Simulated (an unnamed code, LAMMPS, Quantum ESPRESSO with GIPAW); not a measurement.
# Melt-quench, DFT and GIPAW on a model amorphous hafnia, part 3 of 3

LAMMPS, the unnamed code and Quantum ESPRESSO with GIPAW; PBE.

So far. Step 3 (Field gradients): Electrostatic potential energy in the ac plane at fractional y = 0.149, with atoms of Hf and O within 0.2 Å of it. With pseudopotentials it is smooth inside the atoms' cores, unlike the true potential.

## (5) Magnetic response

Level of this step: DFT, PBE, plane-wave PAW (pslibrary 1.0.0 recipes), scalar-relativistic, GIPAW shieldings (Quantum ESPRESSO with GIPAW).

A weak, long-wave magnetic field induces currents, and the field that they make at each nucleus is its shielding.

Input file nmr.in:

```
&inputgipaw
  job = 'nmr'
  prefix = 'x'
  tmp_dir = './tmp/'
  restart_mode = 'from_scratch'
  verbosity = 'low'
  q_gipaw = 0.01
  spline_ps = .true.
  conv_threshold = 1.0d-12
  use_nmr_macroscopic_shape = .false.
  pawproj(1) = .true.
  pawproj(2) = .true.
/
```

Started as:

```bash
> mpirun -np 4 gipaw.x -in nmr.in > nmr.out
```

The log of the run:

```text
[banner, memory and clock lines left out]
[a note of our patched build left out]

     Parallelizing q-star over 1 images

     IMPORTANT: XC functional enforced from input :
     Exchange-correlation= PBE
                           (   1   4   3   4   0   0   0)
     Any further DFT definition will be discarded
     Please, verify this is what you really want

[...]
projs nearly linearly dependent: l=0  n1,n2= 1, 2  s=  0.99147778
[...]
alpha_pv=    121.8432 eV

     spline_ps is .false., expect some extrapolation errors

     q-space interpolation up to    60.00 Rydberg

     GIPAW job: nmr
     NMR macroscopic correction: no
[...]
Computing the magnetic susceptibility     isolve=0    ethr=  0.1000E-11
     Starting from scratch
     k-point #    1 of     4      pool #  1
[...]
End of magnetic susceptibility calculation

     f-sum rule (1st term):
          -276.0673          0.0106         -0.0039
             0.0111       -276.0035          0.0148
            -0.0047          0.0176       -276.0619

     f-sum rule (2nd term):
            -4.9934         -0.0104          0.0028
            -0.0105         -4.9946         -0.0140
             0.0029         -0.0140         -4.9957

     f-sum rule (should be  -281.1269):
          -281.0607          0.0003         -0.0011
             0.0006       -280.9981          0.0008
            -0.0017          0.0036       -281.0576

[... susceptibilities left out ...]
     Contributions to the NMR chemical shifts: -------------------------------

     Macroscopic shape contribution in ppm:                    0.00
             0.0000          0.0000          0.0000
             0.0000          0.0000          0.0000
             0.0000          0.0000          0.0000

     Core contribution in ppm:

     Atom  1  Hf  pos: (  0.981371  0.763088  0.209765)  core sigma:        8993.60
     Atom  2  Hf  pos: (  0.683414  0.153968  0.937092)  core sigma:        8993.60
     Atom  3  Hf  pos: (  0.339337  0.147662  0.299223)  core sigma:        8993.60
     Atom  4  Hf  pos: (  0.659458  0.908722  0.584261)  core sigma:        8993.60
     Atom  5  Hf  pos: (  0.352651  0.530806  0.465442)  core sigma:        8993.60
[...]
Atom 11  Hf  pos: (  0.842738  0.305770  0.324175)  core sigma:        8993.60
     Atom 12  O   pos: (  0.509372  0.007965  0.769145)  core sigma:         271.07
     Atom 13  O   pos: (  0.478293  0.086996  0.080512)  core sigma:         271.07
     Atom 14  O   pos: (  0.137483  0.905599  0.728143)  core sigma:         271.07
     Atom 15  O   pos: (  0.786884  0.851821  0.055383)  core sigma:         271.07
     Atom 16  O   pos: (  0.768792  0.699782  0.749909)  core sigma:         271.07
[...]
Atom 33  O   pos: (  0.332882  0.269497  0.538520)  core sigma:         271.07

     Bare contribution in ppm:

     Atom  1  Hf  pos: (  0.981371  0.763088  0.209765)  bare sigma:          24.80
[...]
Atom  2  Hf  pos: (  0.683414  0.153968  0.937092)  bare sigma:          24.16
[...]
Atom  3  Hf  pos: (  0.339337  0.147662  0.299223)  bare sigma:          16.92
[...]
Atom  4  Hf  pos: (  0.659458  0.908722  0.584261)  bare sigma:          24.90
[...]
Atom  5  Hf  pos: (  0.352651  0.530806  0.465442)  bare sigma:          16.19
[...]
Atom 11  Hf  pos: (  0.842738  0.305770  0.324175)  bare sigma:          11.16
[...]
Atom 12  O   pos: (  0.509372  0.007965  0.769145)  bare sigma:         -33.67
[...]
Atom 13  O   pos: (  0.478293  0.086996  0.080512)  bare sigma:         -37.88
[...]
Atom 14  O   pos: (  0.137483  0.905599  0.728143)  bare sigma:         -41.28
[...]
Atom  9  Hf  pos: (  0.293627  0.924770  0.950170)  Total sigma:        5088.41
[...]
Hf      9    anisotropy:   -804.49    eta:    0.5168
[...]
Atom 10  Hf  pos: (  0.006979  0.676996  0.646790)  Total sigma:        5001.18
[...]
Hf     10    anisotropy:   1054.90    eta:    0.5373
[...]
Atom 11  Hf  pos: (  0.842738  0.305770  0.324175)  Total sigma:        4591.10
[...]
Hf     11    anisotropy:    859.36    eta:    0.6714
[...]
Atom 12  O   pos: (  0.509372  0.007965  0.769145)  Total sigma:        -102.45
[...]
O      12    anisotropy:   -166.31    eta:    0.7602
[...]
Atom 13  O   pos: (  0.478293  0.086996  0.080512)  Total sigma:        -113.37
[...]
O      13    anisotropy:   -175.25    eta:    0.2823
[...]
Atom 14  O   pos: (  0.137483  0.905599  0.728143)  Total sigma:        -128.89
[...]
O      14    anisotropy:    112.33    eta:    0.7394
[...]
Atom 15  O   pos: (  0.786884  0.851821  0.055383)  Total sigma:        -130.85
[...]
O      15    anisotropy:    209.11    eta:    0.7378
[...]
Atom 16  O   pos: (  0.768792  0.699782  0.749909)  Total sigma:        -106.63
[...]
O      16    anisotropy:    223.72    eta:    0.2269
[...]
Atom 17  O   pos: (  0.199462  0.238016  0.889658)  Total sigma:        -131.73
[...]
O      17    anisotropy:    193.76    eta:    0.2376
[...]
Atom 18  O   pos: (  0.185150  0.926759  0.181475)  Total sigma:        -138.67
[...]
O      18    anisotropy:    127.07    eta:    0.8477
[...]
Atom 19  O   pos: (  0.495057  0.744226  0.466788)  Total sigma:        -140.49
[...]
O      19    anisotropy:    522.67    eta:    0.1797
[...]
Atom 20  O   pos: (  0.800791  0.547065  0.213562)  Total sigma:        -114.55
[...]
O      20    anisotropy:    160.14    eta:    0.1668
[...]
Atom 21  O   pos: (  0.340035  0.394723  0.220652)  Total sigma:        -132.08
[...]
O      21    anisotropy:    135.12    eta:    0.7467
[...]
Atom 22  O   pos: (  0.436340  0.703936  1.014840)  Total sigma:        -126.19
[...]
O      22    anisotropy:    142.93    eta:    0.2872
[...]
Atom 23  O   pos: (  0.929417  0.419740  0.571737)  Total sigma:        -141.49
[...]
O      23    anisotropy:   -179.94    eta:    0.7332
[...]
Atom 24  O   pos: (  0.864605  0.244187  0.078560)  Total sigma:        -199.13
[...]
O      24    anisotropy:    432.58    eta:    0.6455
[...]
Atom 25  O   pos: (  0.088948  0.653378  1.010038)  Total sigma:         -65.59
[...]
O      25    anisotropy:    267.89    eta:    0.3878
[...]
Atom 26  O   pos: (  0.061152  0.175278  0.385272)  Total sigma:        -155.29
[...]
O      26    anisotropy:    177.29    eta:    0.3700
[...]
Atom 27  O   pos: (  0.829412  0.120149  0.713429)  Total sigma:        -114.98
[...]
O      27    anisotropy:    168.88    eta:    0.4472
[...]
Atom 28  O   pos: (  0.631426  0.159817  0.390784)  Total sigma:        -124.14
[...]
O      28    anisotropy:    265.98    eta:    0.5174
[...]
Atom 29  O   pos: (  0.557508  0.404151  0.912530)  Total sigma:        -102.52
[...]
O      29    anisotropy:     69.24    eta:    0.7148
[...]
Atom 30  O   pos: (  0.248568  0.556754  0.709460)  Total sigma:         -75.56
[...]
O      30    anisotropy:    147.33    eta:    0.8975
[...]
Atom 31  O   pos: (  0.134561  0.634797  0.400268)  Total sigma:        -114.20
[...]
O      31    anisotropy:    221.17    eta:    0.0908
[...]
Atom 32  O   pos: (  0.878433  0.821316  0.453614)  Total sigma:        -119.41
[...]
O      32    anisotropy:     80.79    eta:    0.7500
[...]
Atom 33  O   pos: (  0.332882  0.269497  0.538520)  Total sigma:        -179.02
[...]
O      33    anisotropy:    228.06    eta:    0.3121
[...]
```

This build of gipaw.x prints that it isn't audited and that its numbers are no references by themselves.

The f-sum rule, a check on cutoff and mesh, is missed by at most 0.13 electrons on its diagonal, or 0.004 an atom.

## (6) NMR parameters atom by atom

A spectrum shows classes of sites and no single atoms, so each atom is labelled by its neighbours.

The shieldings hold no macroscopic shape term. Neighbours count within bond cut-offs, each next neighbour once, also across a shared edge; Qn counts bridges to any network cation, and angles are those at anions between two network cations; modifiers count anions within a fixed reach (Li 2.6, Na and Ca 3.0, Sr 3.2, Ba 3.4, K 3.45 Å to O), and bonds to H stay out of an anion's mean; (×n) marks like atoms. Qn is a tetrahedron with n bridging anions; a number in brackets is a coordination number. C_Q is for 17O and 177Hf.

```
atom      surroundings                                              further  mean bond (Å)  bridge angle (°)  σ_iso (ppm)  span (ppm)  C_Q (MHz)   η_Q
 Hf1             Hf[6]   next 9 Hf (an anion bridges three) (a shared edge)          2.104               139         4860         589     2260.2  0.49
 Hf2             Hf[6]   next 9 Hf (an anion bridges three) (a shared edge)          2.105               129         4894         293     1998.1  0.44
 Hf3             Hf[6]   next 9 Hf (an anion bridges three) (a shared edge)          2.146                 -         4840         849    -4074.3  0.89
 Hf4             Hf[6]   next 9 Hf (an anion bridges three) (a shared edge)          2.109               151         4878         334     1660.3  0.37
 Hf5             Hf[5]   next 7 Hf (an anion bridges three) (a shared edge)          2.051               151         4770        2045    -3024.5  0.65
 Hf6             Hf[5]   next 8 Hf (an anion bridges three) (a shared edge)          2.052                 -         4529        1053     2653.7  0.58
 Hf7             Hf[6]  next 10 Hf (an anion bridges three) (a shared edge)          2.114               139         4893         346     1619.7  0.78
 Hf8             Hf[6]   next 9 Hf (an anion bridges three) (a shared edge)          2.115                 -         4731         581    -2109.8  0.58
 Hf9             Hf[6]   next 9 Hf (an anion bridges three) (a shared edge)          2.122                 -         5088         943     1862.9  0.91
Hf10             Hf[6]   next 9 Hf (an anion bridges three) (a shared edge)          2.113                 -         5001        1244     2413.4  0.55
Hf11             Hf[5]   next 8 Hf (an anion bridges three) (a shared edge)          2.066               129         4591        1052    -1688.6  0.81
 O12   O on 3 (HfHfHf)                                                    -          2.101                 -       -102.4       208.4      -1.01  0.14
 O13   O on 3 (HfHfHf)                                                    -          2.084                 -       -113.4       191.7      -1.18  0.97
 O14   O on 3 (HfHfHf)                                                    -          2.114                 -       -128.9       140.0       1.15  0.59
 O15   O on 3 (HfHfHf)                                                    -          2.104                 -       -130.8       260.5      -1.63  0.57
 O16   O on 3 (HfHfHf)                                                    -          2.100                 -       -106.6       240.6       2.05  0.66
 O17   O on 3 (HfHfHf)                                                    -          2.121                 -       -131.7       209.1      -1.58  0.58
 O18   O on 3 (HfHfHf)                                                    -          2.072                 -       -138.7       163.0       1.38  0.85
 O19  bridging Hf-O-Hf                                                    -          2.000               151       -140.5       554.0      -1.72  0.42
 O20   O on 3 (HfHfHf)                                                    -          2.111                 -       -114.6       169.0       2.30  0.47
 O21   O on 3 (HfHfHf)                                                    -          2.102                 -       -132.1       168.7       1.50  0.58
 O22   O on 3 (HfHfHf)                                                    -          2.067                 -       -126.2       156.6      -1.11  0.83
 O23   O on 3 (HfHfHf)                                                    -          2.144                 -       -141.5       223.9       2.31  0.61
 O24  bridging Hf-O-Hf                                                    -          1.964               129       -199.1       525.7      -0.75  0.99
 O25  bridging Hf-O-Hf                                                    -          2.144               139        -65.6       302.5      -0.67  1.00
 O26   O on 3 (HfHfHf)                                                    -          2.130                 -       -155.3       199.2       2.39  0.59
 O27   O on 3 (HfHfHf)                                                    -          2.120                 -       -115.0       194.1       1.81  0.30
 O28   O on 3 (HfHfHf)                                                    -          2.177                 -       -124.1       311.9       2.78  0.53
 O29   O on 3 (HfHfHf)                                                    -          2.141                 -       -102.5        85.7      -1.75  0.26
 O30   O on 3 (HfHfHf)                                                    -          2.097                 -        -75.6       191.4       1.59  0.43
 O31   O on 3 (HfHfHf)                                                    -          2.067                 -       -114.2       227.9       1.67  0.18
 O32   O on 3 (HfHfHf)                                                    -          2.084                 -       -119.4       101.0       1.36  0.39
 O33   O on 3 (HfHfHf)                                                    -          2.132                 -       -179.0       251.8       2.09  0.75
```

Gathered by surroundings (P_Q = |C_Q| (1 + η²/3)^½):

```
nucleus      surroundings  atoms  scale  mean (ppm)      range (ppm)  mean P_Q (MHz)
    17O  bridging Hf-O-Hf      3  σ_iso      -135.1  -199.1 to -65.6            1.14
    17O   O on 3 (HfHfHf)     19  σ_iso      -123.8  -179.0 to -75.6            1.81
  177Hf             Hf[5]      3  σ_iso        4630     4529 to 4770         2631.25
  177Hf             Hf[6]      8  σ_iso        4898     4731 to 5088         2415.94
```

## (7) What the settings change

One setting is changed on the same model to see how far the values hang on it.

Mean and r.m.s. change of σ_iso (ppm) by element against the run above.

```
run  O mean  O r.m.s.  Hf mean  Hf r.m.s.
LDA   -26.4      26.5   -131.8      131.9
```

## (8) Summary of results

| Property | Result |
| --- | --- |
| non-bridging anions per network cation | 0.00 |
| 17O, bridging Hf-O-Hf | 3 atoms, mean σ_iso -135.1 ppm, mean P_Q 1.14 MHz |
| 17O, O on 3 (HfHfHf) | 19 atoms, mean σ_iso -123.8 ppm, mean P_Q 1.81 MHz |
| 177Hf, Hf with 5 neighbours | 3 atoms, mean σ_iso 4630 ppm, mean P_Q 2631.25 MHz |
| 177Hf, Hf with 6 neighbours | 8 atoms, mean σ_iso 4898 ppm, mean P_Q 2415.94 MHz |

The 33 atoms fall into 4 classes of surroundings; 17O covers σ_iso -199.1 to -65.6 ppm over bridging Hf-O-Hf and O on 3 (HfHfHf). The cell shrank by 1.4 % in volume. With LDA the shieldings of Hf move most, by 131.9 ppm r.m.s. The shares of structural units belong to this one small cell, cooled at 100 K/ps, and are not those of a real glass. The swapped cations sit on sites inherited from the quenched model, so the network has not adjusted to them beyond a local relaxation. In tests on four oxide crystals this set-up gave field gradients 4 to 9 % above those of a second PAW code at oxygen, and 6 % below at Al in corundum. Spin-orbit coupling is missing, which matters for the heavy atoms and their light neighbours. Semilocal functionals place the empty d states of Hf too low, which deshields neighbouring O and F too much. The k mesh (2×2×2, shifted) is coarse and was not converged for this cell.

[Banner, clock, file and message-heading lines were taken out of the pw.x and gipaw.x logs.]

[Logs are printed without paths, hosts, clocks, repeated set-up lines and the standing remarks that a program may print on its own settings, such as how far it seeks lower states.]

[Hosts, paths, dates, database ids (printed as entryN), source tags and the programs' standing remarks are cut or masked in the printed files.]

[Where a shifted k mesh is named, it is that of the shielding runs; field gradients and relaxations by the unnamed code can have run on the unshifted mesh.]

[This study's Quantum ESPRESSO runs used a patched development version (8.0dev).]
